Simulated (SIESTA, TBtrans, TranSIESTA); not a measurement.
# Transport through B chain with one bond drawn out by 0.3 Å, first of a series, part 2 of 5

How does the conductance change along a series of junctions, the first being B chain with one bond drawn out by 0.3 Å? The current runs along the third cell vector; the first and last atoms are layers of the leads.

SIESTA 5.4.2, TranSIESTA 5.4.2 and TBtrans 5.4.2; PBE, numerical atomic orbitals (DZP), PseudoDojo norm-conserving files converted to PSML; Green functions with half-infinite leads (the session's first sound run).

So far. Step 2 (The electrode): SIESTA lists orbital radii in bohr. The longest on the lead's atoms, 6.39 bohr, is 3.38 Å, so two such orbitals overlap up to 6.77 Å; the nearest atoms of layers two apart are 9.30 Å apart. The projectors of the pseudopotentials let the Hamiltonian reach a little farther than the overlap. Step 3 (The junction at zero bias, case stretch 0.3 Å): The open region is not held to a fixed charge; it ends 0.0025 electron under neutrality, which is small.

## Step 4: Transmission at zero bias, case stretch 0.3 Å

This step: PBE, numerical atomic orbitals (DZP), PseudoDojo norm-conserving files converted to PSML; open system by non-equilibrium Green functions (TBtrans 5.4.2).

With the Hamiltonian fixed, the transmission follows on an energy grid along the real axis; no further self-consistency is needed.

Contents of TBT.fdf:

```
TS.Voltage 0 eV
%block TBT.k
  1 0 0 0.0
  0 1 0 0.0
  0 0 1 0.0
%endblock TBT.k
%block TBT.Contour.line
  from -2.0125 eV to 2.0125 eV
  delta 0.025 eV
  method mid-rule
%endblock TBT.Contour.line
TBT.T.Bulk true
TBT.DOS.Gf true
TBT.T.Eig 3
TBT.Elecs.Eta 0.0001 eV
TBT.DOS.A true
TBT.Current.Orb true
%include DEV.fdf
```

The run is started by

```sh
$ OMP_NUM_THREADS=1 mpirun -n 4 tbtrans TBT.fdf > s0.tbt0.out
```

Output:

```text
[set-up: chosen lines alone; mixer, timer, moment and ruler lines and repeats of a warning are left out throughout]
                           *  WELCOME TO TBtrans  *
reinit: Reading from file TBT.fdf
reinit: System Label: DEV
tbt: Number of transport k-points = 1
tbt: Electronic temperature (reference)             =  300.0000 K
tbt: No applied bias
tbt:           >> Electrodes <<
tbt: >> Left
tbt:   Chemical shift                               =    0.000000 eV
tbt:   Electronic temperature                       =  300.000000 K
tbt:   Electrode self-energy imaginary Eta          =  0.1000E-03 eV
tbt: >> Right
tbt:   Chemical shift                               =    0.000000 eV
tbt:   Electronic temperature                       =  300.000000 K
tbt:   Electrode self-energy imaginary Eta          =  0.1000E-03 eV
ts:              >> TBtrans contour <<
 Left principal cell is perfect!
 Right principal cell is perfect!
Region (4): [A]-device
  [ 6 -- 9 ]
  [ 1 -- 5 ]
  [ 6 -- 9 ]
  [ 10 -- 14 ]
  [ 6 -- 9 ]
Region (2): [TRI] device region
tbt: [memory] sum of electrode and sparse: 837.680 kB
tbt: Estimated file size of DEV.TBT.nc: 1.803 MB
[...]
Currents (ensure entire Fermi function window):
Left -> Right, V [V] / I [A]:  0.00000     V /  0.00000     A
Left -> Right, V [V] / P [W]:  0.00000     V /  0.00000     W
```

It took 3.1 s on 4 MPI ranks of Intel Xeon Platinum 8259CL at 2.50GHz (Skylake/Cascade Lake), shared host; peak memory 0.18 GiB.

Numbers from this step:

| Property | Result |
| --- | --- |
| transmission at the Fermi level | 1.798 |
| open channels of the lead | 1.999 |
| conductance | 1.798 G₀ |
| thermopower | 0.1104 μV/K |

One spin; set to 0 where a lead has no channel. Transmission against energy, zero at the Fermi level:

energy (eV), transmission and a bar:
```
   -2.000       0.00 
   -1.900       0.00 
   -1.800       0.00 
   -1.700       0.00 
   -1.600       0.00 
   -1.500       0.00 
   -1.400       0.00 
   -1.300       0.00 
   -1.200       0.00 
   -1.100       0.00 
   -1.000       0.00 
   -0.900       1.18 ####################
   -0.800       1.64 ###########################
   -0.700       1.74 #############################
   -0.600       1.77 ##############################
   -0.500       1.79 ##############################
   -0.400       1.80 ##############################
   -0.300       1.80 ##############################
   -0.225       1.80 ##############################
   -0.200       1.80 ##############################
   -0.100       1.80 ##############################
    0.000       1.80 ##############################
    0.100       1.79 ##############################
    0.200       1.79 ##############################
    0.300       1.79 ##############################
    0.400       1.78 ##############################
    0.500       1.78 ##############################
    0.600       1.77 ##############################
    0.700       1.77 #############################
    0.800       1.77 #############################
    0.900       1.76 #############################
    1.000       1.76 #############################
    1.100       1.75 #############################
    1.200       1.75 #############################
    1.300       1.75 #############################
    1.400       1.74 #############################
    1.500       1.74 #############################
    1.600       1.74 #############################
    1.700       1.74 #############################
    1.800       1.73 #############################
    1.900       1.73 #############################
    2.000       1.73 #############################
```

Mulliken DOS an atom, one spin over height of the atomic layer and energy from the Fermi level.

log10 of the mean of each cell in states/eV. Values, 12 rows by 4 columns:
```
-1.0 -0.7 -0.7 -1.0
-0.9 -0.7 -0.7 -0.9
-0.9 -0.6 -0.6 -0.9
-0.8 -0.6 -0.6 -0.8
-0.7 -0.6 -0.6 -0.7
-0.6 -0.5 -0.5 -0.6
-0.5 -0.5 -0.5 -0.5
-0.4 -0.3 -0.3 -0.4
-0.3 -0.3 -0.3 -0.3
-3.8 -4.1 -4.1 -3.8
-3.8 -4.2 -4.2 -3.8
-3.9 -4.3 -4.3 -3.9
```
Columns: height of the atomic layer (Å) from 8.53 to 13.5 (not evenly spaced); rows upwards: energy from the Fermi level (eV) from -2 to 2.

One spin. The open channels of the lead by energy, zero at the Fermi level:

| energy (eV) | open channels of the lead |
| --- | --- |
| -1.000 | 1.7e-7 |
| -0.800 | 2.00 |
| -0.600 | 2.00 |
| -0.400 | 2.00 |
| -0.200 | 2.00 |
| 0.000 | 2.00 |
| 0.200 | 2.00 |
| 0.400 | 2.00 |
| 0.600 | 2.00 |
| 0.800 | 2.00 |
| 1.000 | 2.00 |
| 1.200 | 2.00 |
| 1.400 | 2.00 |
| 1.600 | 2.00 |
| 1.800 | 2.00 |
| 2.000 | 2.00 |

One spin; device region. Table of density of states, device by energy, zero at the Fermi level; read off at these points:

| energy (eV) | density of states, device (states/eV) |
| --- | --- |
| -2.0 | 3.9e-4 |
| -1.9 | 3.9e-4 |
| -1.8 | 3.9e-4 |
| -1.7 | 3.9e-4 |
| -1.6 | 3.9e-4 |
| -1.5 | 4.0e-4 |
| -1.4 | 4.0e-4 |
| -1.3 | 4.2e-4 |
| -1.2 | 4.5e-4 |
| -1.1 | 5.4e-4 |
| -1.0 | 0.00106 |
| -0.9 | 3.85 |
| -0.8 | 2.73 |
| -0.7 | 2.21 |
| -0.6 | 1.90 |
| -0.5 | 1.70 |
| -0.4 | 1.55 |
| -0.3 | 1.43 |
| -0.2 | 1.34 |
| -0.1 | 1.25 |
| 0.0 | 1.19 |
| 0.1 | 1.12 |
| 0.2 | 1.07 |
| 0.3 | 1.02 |
| 0.4 | 0.977 |
| 0.5 | 0.937 |
| 0.6 | 0.900 |
| 0.7 | 0.865 |
| 0.8 | 0.834 |
| 0.9 | 0.805 |
| 1.0 | 0.777 |
| 1.1 | 0.752 |
| 1.2 | 0.729 |
| 1.3 | 0.707 |
| 1.4 | 0.686 |
| 1.5 | 0.667 |
| 1.6 | 0.650 |
| 1.7 | 0.633 |
| 1.8 | 0.618 |
| 1.9 | 0.604 |
| 2.0 | 0.591 |

The eigenchannel transmission by energy, zero at the Fermi level:

| energy (eV) | channel 1 | channel 2 | channel 3 |
| --- | --- | --- | --- |
| -2.000 | 8.4e-10 | 4.4e-10 | 3.0e-12 |
| -1.900 | 7.7e-10 | 2.3e-10 | 3.1e-12 |
| -1.800 | 7.4e-10 | 1.3e-10 | 3.1e-12 |
| -1.700 | 7.3e-10 | 8.0e-11 | 3.1e-12 |
| -1.600 | 7.2e-10 | 5.1e-11 | 5.8e-12 |
| -1.500 | 7.2e-10 | 3.4e-11 | 1.4e-11 |
| -1.400 | 7.1e-10 | 3.9e-11 | 3.9e-11 |
| -1.300 | 7.0e-10 | 1.2e-10 | 1.2e-10 |
| -1.200 | 7.0e-10 | 4.2e-10 | 4.2e-10 |
| -1.100 | 2.2e-9 | 2.2e-9 | 6.9e-10 |
| -1.000 | 3.3e-8 | 3.3e-8 | 6.9e-10 |
| -0.900 | 0.591 | 0.591 | 6.8e-10 |
| -0.800 | 0.821 | 0.821 | 6.8e-10 |
| -0.700 | 0.868 | 0.868 | 6.7e-10 |
| -0.600 | 0.886 | 0.886 | 6.7e-10 |
| -0.500 | 0.895 | 0.895 | 6.6e-10 |
| -0.400 | 0.899 | 0.899 | 6.6e-10 |
| -0.300 | 0.900 | 0.900 | 6.5e-10 |
| -0.200 | 0.901 | 0.901 | 6.5e-10 |
| -0.100 | 0.900 | 0.900 | 6.4e-10 |
| 0.000 | 0.899 | 0.899 | 6.4e-10 |
| 0.100 | 0.897 | 0.897 | 6.4e-10 |
| 0.200 | 0.896 | 0.896 | 6.3e-10 |
| 0.300 | 0.894 | 0.894 | 6.3e-10 |
| 0.400 | 0.892 | 0.892 | 6.2e-10 |
| 0.500 | 0.889 | 0.889 | 6.2e-10 |
| 0.600 | 0.887 | 0.887 | 6.1e-10 |
| 0.700 | 0.885 | 0.885 | 6.1e-10 |
| 0.800 | 0.883 | 0.883 | 6.0e-10 |
| 0.900 | 0.881 | 0.881 | 6.0e-10 |
| 1.000 | 0.879 | 0.879 | 5.9e-10 |
| 1.100 | 0.877 | 0.877 | 5.9e-10 |
| 1.200 | 0.875 | 0.875 | 5.9e-10 |
| 1.300 | 0.874 | 0.874 | 5.8e-10 |
| 1.400 | 0.872 | 0.872 | 5.8e-10 |
| 1.500 | 0.871 | 0.871 | 5.7e-10 |
| 1.600 | 0.869 | 0.869 | 5.7e-10 |
| 1.700 | 0.868 | 0.868 | 5.6e-10 |
| 1.800 | 0.866 | 0.866 | 5.6e-10 |
| 1.900 | 0.865 | 0.865 | 5.5e-10 |
| 2.000 | 0.864 | 0.864 | 5.5e-10 |

The conductance is 1.80 G0. The largest eigenchannels at the Fermi level pass 0.90 and 0.90. By hand: With G0 = 2e²/h = 77.48 µS, G = 1.80 × 77.48 µS = 139 µS, a resistance of 7.18 kΩ. The shot noise follows from the channels: F = ΣT(1 − T)/ΣT = 0.182 / 1.80 = 0.10.

## Step 5: The open system under bias, case stretch 0.3 Å

This step: PBE, numerical atomic orbitals (DZP), PseudoDojo norm-conserving files converted to PSML; open system by non-equilibrium Green functions (TranSIESTA 5.4.2).

The lower lead's level is set to +0.25 eV and the upper one's to -0.25 eV. The run starts from the density of the voltage before, since a large jump in bias often fails to converge.

Contents of DEV.fdf:

```
SystemLabel DEV
NumberOfAtoms 14
NumberOfSpecies 1
%block ChemicalSpeciesLabel
  1 5 B
%endblock ChemicalSpeciesLabel
LatticeConstant 1.0 Ang
%block LatticeVectors
  9.000000 0.000000 0.000000
  0.000000 9.000000 0.000000
  0.000000 0.000000 22.000000
%endblock LatticeVectors
AtomicCoordinatesFormat Ang
%block AtomicCoordinatesAndAtomicSpecies
  4.500000 4.500000 0.775000 1
  4.500000 4.500000 2.325000 1
  4.500000 4.500000 3.875000 1
  4.500000 4.500000 5.425000 1
  4.500000 4.500000 6.975000 1
  4.500000 4.500000 8.525000 1
  4.500000 4.500000 10.075000 1
  4.500000 4.500000 11.925000 1
  4.500000 4.500000 13.475000 1
  4.500000 4.500000 15.025000 1
  4.500000 4.500000 16.575000 1
  4.500000 4.500000 18.125000 1
  4.500000 4.500000 19.675000 1
  4.500000 4.500000 21.225000 1
%endblock AtomicCoordinatesAndAtomicSpecies
XC.Functional GGA
XC.Authors PBE
PAO.BasisSize DZP
PAO.EnergyShift 0.01 Ry
PAO.SplitNorm 0.15
Mesh.Cutoff 250 Ry
ElectronicTemperature 300 K
Spin non-polarized
MaxSCFIterations 120
SCF.MustConverge true
SCF.DM.Tolerance 0.002
SCF.H.Tolerance 0.03 eV
TS.SCF.DM.Tolerance 0.0001
TS.SCF.H.Tolerance 3.675e-04 Ry
SCF.Mixer.Method Pulay
SCF.Mixer.Weight 0.1
SCF.Mixer.History 4
WriteMullikenPop 1
%block kgrid.MonkhorstPack
  1 0 0 0.0
  0 1 0 0.0
  0 0 7 0.0
%endblock kgrid.MonkhorstPack
%block TS.Elecs
  Left
  Right
%endblock TS.Elecs
%block TS.Elec.Left
  HS ELEC.TSHS
  chemical-potential Left
  semi-inf-direction -A3
  electrode-position 1
  bulk true
  Eta 0.0001 eV
  Out-of-core true
  tbt.Out-of-core false
%endblock TS.Elec.Left
%block TS.Elec.Right
  HS ELEC.TSHS
  chemical-potential Right
  semi-inf-direction +A3
  electrode-position end -1
  bulk true
  Eta 0.0001 eV
  Out-of-core true
  tbt.Out-of-core false
%endblock TS.Elec.Right
%block TS.ChemPots
  Left
  Right
%endblock TS.ChemPots
%block TS.ChemPot.Left
  mu V/2
  contour.eq
    begin
      C-Left
      T-Left
    end
%endblock TS.ChemPot.Left
%block TS.Contour.C-Left
  part circle
  from -30.0 eV + V/2 to -10 kT + V/2
  points 25
  method g-legendre
%endblock TS.Contour.C-Left
%block TS.Contour.T-Left
  part tail
  from prev to inf
  points 10
  method g-fermi
%endblock TS.Contour.T-Left
%block TS.ChemPot.Right
  mu -V/2
  contour.eq
    begin
      C-Right
      T-Right
    end
%endblock TS.ChemPot.Right
%block TS.Contour.C-Right
  part circle
  from -30.0 eV - V/2 to -10 kT - V/2
  points 25
  method g-legendre
%endblock TS.Contour.C-Right
%block TS.Contour.T-Right
  part tail
  from prev to inf
  points 10
  method g-fermi
%endblock TS.Contour.T-Right
TS.Elecs.Neglect.Principal true
TS.Contours.Eq.Pole 2.5 eV
%block TS.Contours.nEq
  neq
%endblock TS.Contours.nEq
%block TS.Contour.nEq.neq
  part line
  from -|V|/2 - 5 kT to |V|/2 + 5 kT
  delta 0.02 eV
  method mid-rule
%endblock TS.Contour.nEq.neq
SaveElectrostaticPotential true
DM.UseSaveDM true
SolutionMethod transiesta
TS.Voltage 0.5 eV
TS.SCF.dQ.Converge false
TS.Contours.nEq.Eta 0.005 eV
```

The run is started by

```sh
$ OMP_NUM_THREADS=1 mpirun -n 4 siesta DEV.fdf > s0.scf0.5.out
```

Output:

```text
[set-up: chosen lines alone; mixer, timer, moment and ruler lines and repeats of a warning are left out throughout]
                           *  WELCOME TO SIESTA  *
reinit: Reading from file DEV.fdf
reinit: System Label: DEV
# WARNING: This information might be incomplete!
siesta: System type = chain
initatomlists: Number of atoms, orbitals, and projectors:     14   182   112
redata: Spin configuration                          = none
redata: Mesh Cutoff                                 =   250.0000 Ry
redata: Max. number of SCF Iter                     =      120
Total number of electrons:    42.000000
siesta: k-grid: Number of k-points = 4
ts: Voltage                                         =    0.5000 Volts
ts: Electronic temperature                          =  300.000000 K
ts: Solution method                                 =    BTD
ts:           >> Electrodes <<
ts: >> Left
ts:   Semi-infinite direction for electrode         = negative wrt. E3
ts:   Chemical shift                                =    0.250000 eV
ts:   Electronic temperature                        =  300.000000 K
ts:   Bulk H, S in electrode region                 =    T
ts: >> Right
ts:   Semi-infinite direction for electrode         = positive wrt. E3
ts:   Chemical shift                                =   -0.250000 eV
ts:   Electronic temperature                        =  300.000000 K
ts:   Bulk H, S in electrode region                 =    T
ts:            >> Residual contour <<
ts:    Number of poles                              =   16
ts:    Number of poles                              =   16
ts:          >> Equilibrium contour <<
ts:         >> non-Equilibrium contour <<
 Left principal cell is perfect!
 Right principal cell is perfect!
Attempting to read DM, EDM from TSDE file... Succeeded...
                     *  WELCOME TO TRANSIESTA  *
InitMesh: MESH = 90 x 90 x 216 = 1749600
InitMesh: Mesh cutoff (required, used) =   250.000   266.418 Ry
[...]
transiesta: Charge distribution, target =     42.00000
Total charge                  [Q]  :     41.99758
Device                        [D]  :     10.49772
Left                          [E1] :    13.67644
Left                 / device [C1] :     1.40564
Right                         [E2] :    13.67644
Right                / device [C2] :     1.40564
Other                         [O]  :      1.33571
Excess charge                [dQ]  : -2.41636E-03
ts-q:         D        E1        C1        E2        C2         dQ
ts-q:    10.518    13.676     1.461    13.676     0.581 -0.751E+00
[...]
iscf     Eharris(eV)        E_KS(eV)     FreeEng(eV)     dDmax    Ef(eV) dHmax(eV)
ts-scf:    1    -1570.468737    -1591.118725    -1591.118725  1.296558 -5.531313 11.926248
ts-q:    11.922    13.676     0.707    13.676     1.461  0.778E+00
ts-scf:    2    -1556.258419    -1594.172245    -1594.172245  1.488842 -5.531313 17.882546
ts-q:    11.469    13.676     1.459    13.676     1.552  0.117E+01
ts-scf:    3    -1622.808533    -1613.948260    -1613.948260  1.364153 -5.531313  9.211606
ts-q:    11.143    13.676     1.425    13.676     1.559  0.815E+00
ts-scf:    4    -1609.543532    -1611.667848    -1611.667848  0.188570 -5.531313  7.834623
ts-q:    10.869    13.676     1.396    13.676     1.545  0.499E+00
ts-scf:    5    -1607.097625    -1609.409698    -1609.409698  0.366578 -5.531313  5.106514
ts-q:    10.295    13.676     1.365    13.676     1.013 -0.639E+00
ts-scf:    6    -1578.126224    -1596.556393    -1596.556393  0.737111 -5.531313  6.622937
ts-q:    10.596    13.676     1.378    13.676     1.466  0.128E+00
ts-scf:    7    -1613.787793    -1606.267547    -1606.267547  0.605369 -5.531313  1.573517
ts-q:    10.569    13.676     1.381    13.676     1.447  0.844E-01
ts-scf:    8    -1605.402216    -1605.841272    -1605.841272  0.028927 -5.531313  1.031892
ts-q:    10.521    13.676     1.382    13.676     1.409  0.228E-03
ts-scf:    9    -1604.030480    -1604.957581    -1604.957581  0.054205 -5.531313  0.082097
ts-q:    10.502    13.676     1.384    13.676     1.391 -0.350E-01
ts-scf:   10    -1604.157930    -1604.564678    -1604.564678  0.025202 -5.531313  0.335925
ts-q:    10.519    13.676     1.383    13.676     1.407 -0.940E-03
ts-scf:   11    -1605.303892    -1604.933812    -1604.933812  0.023396 -5.531313  0.049156
ts-q:    10.517    13.676     1.384    13.676     1.406 -0.485E-02
ts-scf:   12    -1604.851940    -1604.893243    -1604.893243  0.002420 -5.531313  0.007049
ts-q:    10.517    13.676     1.384    13.676     1.406 -0.489E-02
ts-scf:   13    -1604.889845    -1604.891569    -1604.891569  0.000342 -5.531313  0.003678
ts-q:    10.517    13.676     1.384    13.676     1.406 -0.510E-02
ts-scf:   14    -1604.887770    -1604.889679    -1604.889679  0.000095 -5.531313  0.002621
SCF Convergence by DM+H criterion
max |DM_out - DM_in|         :     0.0000951012
max |H_out - H_in|      (eV) :     0.0026213435
     Q(TS) - Q(dev)          :    -0.0050962805
SCF cycle converged after 14 iterations
[...]
siesta: E_KS(eV) =            -1090.6816
[...]
Max    4.939518    constrained
[...]
Max    4.939518    constrained
[...]
transiesta: Charge distribution, target =     42.00000
Total charge                  [Q]  :     41.99490
Device                        [D]  :     10.51701
Left                          [E1] :    13.67644
Left                 / device [C1] :     1.38375
Right                         [E2] :    13.67644
Right                / device [C2] :     1.40555
Other                         [O]  :      1.33571
Excess charge                [dQ]  : -5.09628E-03
[...]
siesta: Final energy (eV):
siesta:  Band Struct. =    -396.964139
siesta:       Kinetic =     671.286871
siesta:       Hartree =    1174.690614
siesta:         Edftu =       0.000000
siesta:       Eso     =       0.000000
siesta:    Ext. field =       0.000000
siesta:         Exch. =    -386.341612
siesta:         Corr. =     -42.460060
siesta:     Bulk bias =       0.000000
siesta:   Exch.-corr. =    -428.801672
siesta:  Ion-electron =   -2917.423026
siesta:       Ion-ion =     409.565651
siesta:       Ekinion =       0.000000
siesta: D3 dispersion =       0.000000
siesta:         Total =   -1090.681562
ts:         E-dN  =      -0.100740
ts:     Band Stru =    -131.404375
ts:       Kinetic =     200.050900
ts:      Ion-elec =   -2960.395172
ts:         Total =   -1604.889679
siesta:         Fermi =      -5.531313
siesta: Atomic forces (eV/Ang):
siesta:      1    0.000000    0.000000   -0.299381
siesta:      2   -0.000000   -0.000000   -0.010165
siesta:      3   -0.000000   -0.000000   -0.070171
siesta:      4   -0.000000   -0.000000   -0.068990
siesta:      5   -0.000000   -0.000000    0.600198
siesta:      6   -0.000000   -0.000000   -0.072312
siesta:      7    0.000000   -0.000000    4.839788
siesta:      8   -0.000000   -0.000000   -4.939518
siesta:      9    0.000000   -0.000000    0.216500
siesta:     10    0.000000    0.000000    0.215506
siesta:     11    0.000000    0.000000   -0.257825
siesta:     12    0.000000    0.000000    0.080551
siesta:     13    0.000000    0.000000   -0.027773
siesta:     14   -0.000000   -0.000000   -0.380485
siesta: ----------------------------------------
siesta:    Tot    0.000000   -0.000000   -0.174078
[...]
WARNING: BASIS_ENTHALPY and BASIS_HARRIS_ENTHALPY files are deprecated. They will be removed in future releases.
[...]
Mulliken Atomic Populations:
Atom #   charge [q] valence [e]  Species
     1    -0.000241    3.000241  B
     2    -0.002898    3.002898  B
     3    -0.001085    3.001085  B
     4    -0.002482    3.002482  B
     5    -0.029467    3.029467  B
     6    -0.033858    3.033858  B
     7     0.072968    2.927032  B
     8     0.100873    2.899127  B
     9    -0.051647    3.051647  B
    10    -0.051000    3.051000  B
    11     0.006699    2.993301  B
    12     0.000370    2.999630  B
    13    -0.002897    3.002897  B
    14    -0.000241    3.000241  B
--------------------
 Total     0.005096
[...]
dhscf: Vacuum level (max, mean) =    0.103752   -0.184562 eV
[...]
Job completed
Job completed
```

It took 26 s on 4 MPI ranks; peak memory 0.91 GiB.

Numbers from this step:

```
excess charge of the open region : -0.0051 e
```

Electrostatic, mean over the points within 1.5 Å of the atoms' projections. The potential energy less that at 0 V, bias 0.5 V by z:

z (Å), potential energy less that at 0 V, bias 0.5 V (eV) and a bar from the least value:
```
        0      0.250 ##############################
        1      0.237 #############################
        2      0.223 ############################
        3      0.211 ############################
        4      0.200 ###########################
        5      0.195 ###########################
        6      0.205 ###########################
        7      0.252 ##############################
        8      0.169 #########################
        9      0.069 ###################
       10      0.084 ####################
       11      0.003 ###############
       12     -0.085 ##########
       13     -0.110 #########
       14     -0.208 ###
       15     -0.260 
       16     -0.212 ###
       17     -0.203 ###
       18     -0.207 ###
       19     -0.216 ###
       20     -0.227 ##
       21     -0.239 #
```

The open region is not held to a fixed charge; it ends 0.0051 electron under neutrality, which is small. Over a third of the bias falls in the electrode layers or within 2 Å of them; a longer scattering region was not tried.

[end of part 2 of 5]

[Logs are printed without paths, hosts, clocks, repeated set-up lines and the standing remarks that a program may print on its own settings, such as how far it seeks lower states.]

[Hosts, paths, dates, database ids (printed as entryN), source tags and the programs' standing remarks are cut or masked in the printed files.]

[The hand estimate by Mott's formula is printed only where it lies within 25 % of the full integral.]
